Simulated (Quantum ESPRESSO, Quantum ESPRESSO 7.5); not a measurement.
**1T-SnSe2, 2 layers, AA stacking against a metal electrode, stepped through the charge of the slab**

Wanted: a table for 1T-SnSe2, 2 layers, AA stacking against a metal electrode against the charge of the slab, and what can be fitted to it.

Method: plane-wave DFT, PBE, GBRV ultrasoft pseudopotentials (geometry by pw.x at PBE-D3(BJ), GBRV ultrasoft), in Quantum ESPRESSO 7.5.

## (1) Starting point

The cell holds 6 atoms: 4 Se and 2 Sn. Its edges and angles: a = 3.870 Å, b = 3.870 Å, c = 23.421 Å, α = 90.0°, β = 90.0°, γ = 120.0°. It derives from SnSe2. Vacuum lies along c.

Set-up: The slab is relaxed neutral under PBE-D3(BJ), then held. ESM with bc3: vacuum below and a metal electrode about 6 Å above the top atoms. Fermi-Dirac smearing of 0.004 Ry and a dense mesh. Charges are set per cell from the starting area.

Members 2, 3, 4.5, 6, 7 and 8 took the same steps and show in the table alone.

## (2) Variable-cell relaxation of the reference

What the set-up leaves free in this member is relaxed.

Input file ref.relax.in:

```
&control
  prefix = 'ref.relax'
  outdir = './out'
  pseudo_dir = './pseudo'
  nstep = 80
  forc_conv_thr = 0.0004
  calculation = 'vc-relax'
  etot_conv_thr = 1e-06
/
&system
  ibrav = 0
  nat = 6
  ntyp = 2
  ecutwfc = 50
  ecutrho = 250
  vdw_corr = 'grimme-d3'
  dftd3_version = 4
  occupations = 'smearing'
  smearing = 'fd'
  degauss = 0.004
/
&electrons
  conv_thr = 1e-09
  mixing_beta = 0.4
  electron_maxstep = 120
  mixing_mode = 'plain'
/
&ions
/
&cell
  cell_dofree = '2Dxy'
  press_conv_thr = 0.3
/
ATOMIC_SPECIES
  Se  78.9710  se_pbe_v1.uspp.F.UPF
  Sn  118.7100  sn_pbe_v1.4.uspp.F.UPF
CELL_PARAMETERS angstrom
  3.87000000000000 0.00000000000000 0.00000000000000
  -1.93500000000000 3.35151831264578 0.00000000000000
  0.00000000000000 0.00000000000000 23.42097808570478
ATOMIC_POSITIONS crystal
  Se  0.666666666700 0.333333333300 0.341574120890
  Sn  0.000000000000 0.000000000000 0.386629648356
  Se  0.333333333300 0.666666666700 0.431685175822
  Se  0.666666666700 0.333333333300 0.568314824178
  Sn  0.000000000000 0.000000000000 0.613370351644
  Se  0.333333333300 0.666666666700 0.658425879110
K_POINTS automatic
  12 12 1 0 0 0
```

Started as:

```bash
> OMP_NUM_THREADS=1 mpirun -n 8 pw.x -nk 8 -in ref.relax.in > ref.relax.out
```

The log of the run:

```text
Program PWSCF v.7.5 starts
[citation notice left out]

     Parallel version (MPI & OpenMP), running on       8 processor cores
     Number of MPI processes:                 8
     Threads/MPI process:                     1

     MPI processes distributed on     1 nodes
[...]
Current dimensions of program PWSCF are:
     Max number of different atomic species (ntypx) = 10
     Max number of k-points (npk) =  40000
     Max angular momentum in pseudopotentials (lmaxx) =  4
     Message from routine setup:
     using ibrav=0 with symmetry is DISCOURAGED, use correct ibrav instead

     K-points division:     npool     =       8
     Subspace diagonalization in iterative solution of the eigenvalue problem:
     a serial algorithm will be used

     G-vector sticks info
     --------------------
     sticks:   dense  smooth     PW     G-vecs:    dense   smooth      PW
     Sum         925     745    211               136975    98143   15437

     Using Slab Decomposition

     bravais-lattice index     =            0
     lattice parameter (alat)  =       7.3132  a.u.
     unit-cell volume          =    2050.0016 (a.u.)^3
     number of atoms/cell      =            6
     number of atomic types    =            2
     number of electrons       =        52.00
     number of Kohn-Sham states=           31
     kinetic-energy cutoff     =      50.0000  Ry
     charge density cutoff     =     250.0000  Ry
     scf convergence threshold =      1.0E-09
     mixing beta               =       0.4000
     number of iterations used =            8  plain     mixing
     energy convergence thresh.=      1.0E-06
     force convergence thresh. =      4.0E-04
     press convergence thresh. =      3.0E-01
     Exchange-correlation=  SLA  PW   PBX  PBC
                           (   1   4   3   4   0   0   0)
     nstep                     =           80

     celldm(1)=   7.313240  celldm(2)=   0.000000  celldm(3)=   0.000000
     celldm(4)=   0.000000  celldm(5)=   0.000000  celldm(6)=   0.000000

     crystal axes: (cart. coord. in units of alat)
               a(1) = (   1.000000   0.000000   0.000000 )
               a(2) = (  -0.500000   0.866025   0.000000 )
               a(3) = (   0.000000   0.000000   6.051932 )

     reciprocal axes: (cart. coord. in units 2 pi/alat)
               b(1) = (  1.000000  0.577350 -0.000000 )
               b(2) = (  0.000000  1.154701  0.000000 )
               b(3) = (  0.000000 -0.000000  0.165236 )

     PseudoPot. # 1 for Se read from file:
     ./pseudo/se_pbe_v1.uspp.F.UPF
     Pseudo is Ultrasoft + core correction, Zval =  6.0
     Generated by new atomic code, or converted to UPF format
     Using radial grid of  877 points,  6 beta functions with:
                l(1) =   0
                l(2) =   0
                l(3) =   1
                l(4) =   1
                l(5) =   2
                l(6) =   2
     Q(r) pseudized with  8 coefficients,  rinner =    1.300   1.300   1.300
                                                       1.300   1.300

     PseudoPot. # 2 for Sn read from file:
     ./pseudo/sn_pbe_v1.4.uspp.F.UPF
     Pseudo is Ultrasoft + core correction, Zval = 14.0
     Generated by new atomic code, or converted to UPF format
     Using radial grid of  891 points,  6 beta functions with:
                l(1) =   0
                l(2) =   0
                l(3) =   1
                l(4) =   1
                l(5) =   2
                l(6) =   2
     Q(r) pseudized with  8 coefficients,  rinner =    1.350   1.350   1.350
                                                       1.350   1.350

     atomic species   valence    mass     pseudopotential
     Se                6.00    78.97100     Se( 1.00)
     Sn               14.00   118.71000     Sn( 1.00)

     12 Sym. Ops., with inversion, found

   Cartesian axes

     site n.     atom                  positions (alat units)
         1        Se     tau(   1) = (   0.5000000   0.2886751   2.0671835  )
         2        Sn     tau(   2) = (   0.0000000   0.0000000   2.3398565  )
         3        Se     tau(   3) = (  -0.0000000   0.5773503   2.6125295  )
         4        Se     tau(   4) = (   0.5000000   0.2886751   3.4394029  )
         5        Sn     tau(   5) = (   0.0000000   0.0000000   3.7120759  )
         6        Se     tau(   6) = (  -0.0000000   0.5773503   3.9847489  )

     --------------------------------------------
     DFT-D3 Dispersion Correction (3-body terms):
     --------------------------------------------
       Reference C6 values for interpolation:

         atom   Coordination number   C6
         Se         0.000           427.35
         Se         0.990           427.57
         Se         1.981           421.05
         Sn         0.000          1255.14
         Sn         0.951          1084.09
         Sn         1.950          1010.83
         Sn         2.926           818.29
         Sn         3.912           672.20

       Values used:

         atom   Coordination number  R0_AB[au]  C6      C8
         Se         4.096            3.332    421.05  29958.36
         Sn         6.647            3.957    672.20  84369.06
         Se         4.166            3.332    421.05  29958.36
         Se         4.166            3.332    421.05  29958.36
         Sn         6.647            3.957    672.20  84369.06
         Se         4.096            3.332    421.05  29958.36

         Molecular C6 ( Ry / a.u.^6 ) =     17927.66

     number of k points=    19  Fermi-Dirac smearing, width (Ry)=  0.0040
                       cart. coord. in units 2pi/alat
        k(    1) = (   0.0000000   0.0000000   0.0000000), wk =   0.0138889
        k(    2) = (   0.0000000   0.0962250   0.0000000), wk =   0.0833333
        k(    3) = (   0.0000000   0.1924501   0.0000000), wk =   0.0833333
        k(    4) = (   0.0000000   0.2886751   0.0000000), wk =   0.0833333
        k(    5) = (   0.0000000   0.3849002   0.0000000), wk =   0.0833333
        k(    6) = (   0.0000000   0.4811252   0.0000000), wk =   0.0833333
        k(    7) = (   0.0000000  -0.5773503   0.0000000), wk =   0.0416667
        k(    8) = (   0.0833333   0.1443376   0.0000000), wk =   0.0833333
        k(    9) = (   0.0833333   0.2405626   0.0000000), wk =   0.1666667
        k(   10) = (   0.0833333   0.3367877   0.0000000), wk =   0.1666667
[...]
k(   19) = (   0.3333333   0.5773503   0.0000000), wk =   0.0277778

     Dense  grid:   136975 G-vectors     FFT dimensions: (  40,  40, 225)

     Smooth grid:    98143 G-vectors     FFT dimensions: (  36,  36, 200)

[...]
Self-consistent Calculation

     iteration #  1     ecut=    50.00 Ry     beta= 0.40
     Davidson diagonalization with overlap
     ethr =  1.00E-06,  avg # of iterations = 17.8

     negative rho (up, down):  5.094E-04 0.000E+00

     total cpu time spent up to now is      122.8 secs

     total energy              =    -493.08802304 Ry
     estimated scf accuracy    <       0.00486474 Ry

[...]
iteration # 11     ecut=    50.00 Ry     beta= 0.40
[...]
negative rho (up, down):  4.155E-04 0.000E+00

[...]
End of self-consistent calculation

[...]
the Fermi energy is     0.3036 ev

!    total energy              =    -493.08867991 Ry
     estimated scf accuracy    <          7.2E-11 Ry
     smearing contrib. (-TS)   =      -0.00025596 Ry
     internal energy E=F+TS    =    -493.08842395 Ry

     The total energy is F=E-TS. E is the sum of the following terms:
     one-electron contribution =   -1813.32622707 Ry
     hartree contribution      =     923.67183027 Ry
     xc contribution           =    -205.07400695 Ry
     ewald contribution        =     601.76802354 Ry
     DFT-D3 Dispersion         =      -0.12804374 Ry

     convergence has been achieved in  11 iterations

     negative rho (up, down):  4.155E-04 0.000E+00

     Forces acting on atoms (cartesian axes, Ry/au):

     atom    1 type  1   force =     0.00000000   -0.00000000   -0.06578106
     atom    2 type  2   force =     0.00000000    0.00000000    0.00043478
     atom    3 type  1   force =    -0.00000000   -0.00000000    0.06877970
     atom    4 type  1   force =     0.00000000    0.00000000   -0.06877970
     atom    5 type  2   force =     0.00000000    0.00000000   -0.00043478
     atom    6 type  1   force =    -0.00000000    0.00000000    0.06578106

     Total force =     0.134596     Total SCF correction =     0.000051

     Computing stress (Cartesian axis) and pressure

     negative rho (up, down):  4.155E-04 0.000E+00
          total   stress  (Ry/bohr**3)                   (kbar)     P=       16.31
   0.00004024   0.00000000   0.00000000            5.92        0.00        0.00
   0.00000000   0.00004024   0.00000000            0.00        5.92        0.00
   0.00000000   0.00000000   0.00025212            0.00        0.00       37.09

     Energy error            =      1.2E-01 Ry
     Gradient error          =      6.9E-02 Ry/Bohr
     Cell gradient error     =      5.9E+00 kbar

     number of scf cycles    =   3
     number of bfgs steps    =   2

     enthalpy           old  =    -492.9695165494 Ry
     enthalpy           new  =    -493.0886799096 Ry

     CASE: enthalpy          _new < enthalpy          _old

     new trust radius        =       0.2220013747 bohr
     new conv_thr            =       0.0000000010 Ry

     new unit-cell volume =   2301.19074 a.u.^3 (   341.00129 Ang^3 )
     density =      2.69437 g/cm^3

CELL_PARAMETERS (angstrom)
   4.100248506  -0.000000000   0.000000000
  -2.050124253   3.550919368   0.000000000
   0.000000000   0.000000000  23.420978086

ATOMIC_POSITIONS (crystal)
Se               0.6666666667        0.3333333333        0.3264244010
Sn              -0.0000000000       -0.0000000000        0.3866962907
Se               0.3333333333        0.6666666667        0.4470356003
Se               0.6666666667        0.3333333333        0.5529643997
Sn               0.0000000000        0.0000000000        0.6133037093
Se               0.3333333333        0.6666666667        0.6735755990

[...]
NEW-OLD atomic charge density approx. for the potential
     New effective cutoffs (rho, wfc):  249.19   49.78

     negative rho (up, down):  6.935E-04 0.000E+00

     total cpu time spent up to now is      163.9 secs

     per-process dynamical memory:   135.8 Mb

[...]
!    total energy              =    -493.12748071 Ry
[...]
Total force =     0.055854     Total SCF correction =     0.000131
[...]
number of bfgs steps    =   3
[...]
new trust radius        =       0.1162932803 bohr
[...]
!    total energy              =    -493.13622037 Ry
[...]
Total force =     0.022790     Total SCF correction =     0.000048
[...]
number of bfgs steps    =   4
[...]
new trust radius        =       0.0977693001 bohr
[...]
!    total energy              =    -493.14311046 Ry
[...]
Total force =     0.003060     Total SCF correction =     0.000077
[...]
number of bfgs steps    =   5
[...]
new trust radius        =       0.1075462301 bohr
[...]
!    total energy              =    -493.17428775 Ry
[...]
Total force =     0.024016     Total SCF correction =     0.000082
[...]
number of bfgs steps    =  17
[...]
new trust radius        =       0.1253851464 bohr
[...]
Self-consistent Calculation

     iteration #  1     ecut=    50.00 Ry     beta= 0.40
     Davidson diagonalization with overlap
     c_bands:  1 eigenvalues not converged
     ethr =  1.00E-06,  avg # of iterations = 15.3

     negative rho (up, down):  2.291E-04 0.000E+00

     total cpu time spent up to now is      879.5 secs

     total energy              =    -493.12969904 Ry
     estimated scf accuracy    <       0.08881271 Ry

[...]
iteration # 12     ecut=    50.00 Ry     beta= 0.40
[...]
negative rho (up, down):  2.700E-04 0.000E+00

[...]
End of self-consistent calculation

          k = 0.0000 0.0000 0.0000 ( 12285 PWs)   bands (ev):

   -20.5715 -20.5715 -20.5715 -20.5715 -20.5322 -20.5321 -20.5218 -20.5218
   -20.5218 -20.5218 -13.0544 -12.8896 -11.7727 -11.5393  -5.4355  -4.8643
    -1.1684  -0.0658   0.0715   0.0715   0.1902   0.1902   0.5080   0.5080
     0.5949   0.5949   1.9729   2.8621   3.7638   3.8443   5.1524

          k = 0.0000 0.0977 0.0000 ( 12231 PWs)   bands (ev):

   -20.5737 -20.5737 -20.5685 -20.5684 -20.5302 -20.5302 -20.5237 -20.5236
   -20.5218 -20.5217 -12.9870 -12.8230 -11.7223 -11.4935  -5.4208  -4.8988
    -1.1892  -0.5661  -0.4602  -0.1592  -0.0529  -0.0302   0.1869   0.3013
     0.5459   0.6619   2.4715   2.9933   4.1867   4.2680   5.0882

          k = 0.0000 0.1955 0.0000 ( 12234 PWs)   bands (ev):

   -20.5813 -20.5812 -20.5611 -20.5610 -20.5299 -20.5299 -20.5238 -20.5237
   -20.5215 -20.5213 -12.7895 -12.6286 -11.5813 -11.3675  -5.4114  -5.0359
    -1.8320  -1.4538  -1.0138  -0.6399  -0.5905  -0.5801  -0.4472   0.2846
     0.5053   0.6749   2.7151   3.0059   4.4233   4.7994   5.5091

          k = 0.0000 0.2932 0.0000 ( 12212 PWs)   bands (ev):

   -20.5928 -20.5927 -20.5527 -20.5526 -20.5362 -20.5362 -20.5192 -20.5191
   -20.5156 -20.5155 -12.4786 -12.3244 -11.3828 -11.1978  -5.5277  -5.3355
    -2.7873  -2.3636  -1.6056  -1.2151  -1.0247  -0.8739  -0.6046   0.2397
     0.3786   0.5966   2.2113   2.6562   4.6080   4.9886   5.9610

          k = 0.0000 0.3909 0.0000 ( 12238 PWs)   bands (ev):

   -20.6055 -20.6053 -20.5475 -20.5474 -20.5420 -20.5419 -20.5140 -20.5139
   -20.5072 -20.5071 -12.0917 -11.9507 -11.1864 -11.0484  -5.8957  -5.7586
    -3.4573  -3.0816  -2.0746  -1.4893  -1.3771  -1.2236  -0.4373   0.0715
     0.2368   0.4884   1.7366   2.1065   4.6855   4.8980   6.0664

          k = 0.0000 0.4887 0.0000 ( 12270 PWs)   bands (ev):

   -20.6153 -20.6149 -20.5461 -20.5458 -20.5456 -20.5455 -20.5082 -20.5081
   -20.5010 -20.5009 -11.7073 -11.5892 -11.0723 -10.9954  -6.2989  -6.1838
    -3.8753  -3.5396  -2.1855  -1.6034  -1.5399  -1.4490  -0.4041  -0.0931
     0.1328   0.4033   1.4083   1.7470   4.6018   4.7997   5.5849

[...]
-3.3287  -3.0229  -2.5731  -2.2620  -1.6477
[key lines of the parts left out:]
total energy              =    -493.17493110 Ry
the Fermi energy is     0.9942 ev
convergence has been achieved in  13 iterations
```

The job ended after 19 min (8 MPI ranks of AMD EPYC 7R43, shared host; peak memory 1.9 GiB; 2.5 h of CPU time).

Relaxation path (22 of 24):

```csv
step,energy less that of the first step (eV),largest force (eV/Å),volume (Å³)
1,0.0000,5.2075,303.78
2,-2.8246,3.3086,319.52
3,-4.4459,1.7684,333.73
4,-4.9738,0.7744,341.00
5,-5.0927,0.3442,341.05
6,-5.1865,0.0426,337.06
8,-5.3967,0.4355,318.33
9,-5.4676,0.4184,305.37
10,-5.4803,0.2242,304.85
11,-5.4850,0.1960,305.21
12,-5.4907,0.1889,305.13
13,-5.4987,0.2646,304.76
14,-5.5112,0.3483,304.00
15,-5.5286,0.4265,302.73
16,-5.5523,0.4824,300.97
17,-5.5817,0.4922,298.37
19,-5.6194,0.1830,294.49
20,-5.6214,0.0539,294.57
21,-5.6216,0.0065,294.68
22,-5.6217,0.0049,294.72
23,-5.6217,0.0035,294.72
24,-5.5986,0.0036,294.72
```

```csv
cell as run,before,after,change
a (Å),3.870,3.812,-1.5 %
b (Å),3.870,3.812,-1.5 %
```

The atoms that moved most (Å, along periodic axes as changes of fractional coordinates times the final cell, across vacuum about the mean position):

```csv
atom,dx,dy,dz,length
Se1,0.000,0.000,-0.929,0.929
Se6,0.000,0.000,0.929,0.929
Sn2,0.000,0.000,-0.380,0.380
Sn5,0.000,0.000,0.380,0.380
Se3,0.000,0.000,0.170,0.170
Se4,0.000,0.000,-0.170,0.170
```

The relaxed structure:

```xyz
6
Lattice="3.8119 0.0000 0.0000 -1.9059 3.3012 0.0000 0.0000 0.0000 23.4210" Properties=species:S:1:pos:R:3
Se    1.9059    1.1004    7.0715
Sn    0.0000    0.0000    8.6757
Se    0.0000    2.2008   10.2809
Se    1.9059    1.1004   13.1401
Sn    0.0000    0.0000   14.7453
Se    0.0000    2.2008   16.3495
```

 The last row is no step: it is a fresh SCF in the final cell with a new plane-wave basis, +23 meV from the row before, a sign that the cell is biased by the basis (Pulay stress).

This step gave:

| Quantity | Value |
| --- | --- |
| free energy | -6709.9660 eV |
| energy at zero smearing | -6709.9658 eV |
| Fermi energy | 1.018 eV |

(Continued in part 2 of 3.)

[Logs are printed without paths, hosts, clocks, repeated set-up lines and the standing remarks that a program may print on its own settings, such as how far it seeks lower states.]

[Hosts, paths, dates, database ids (printed as entryN), source tags and the programs' standing remarks are cut or masked in the printed files.]

[Maps of the electrostatic potential energy from the unnamed code leave out the sawtooth potential of an applied field or a dipole correction, so their vacuum need not be flat; planar profiles and work functions include it.]
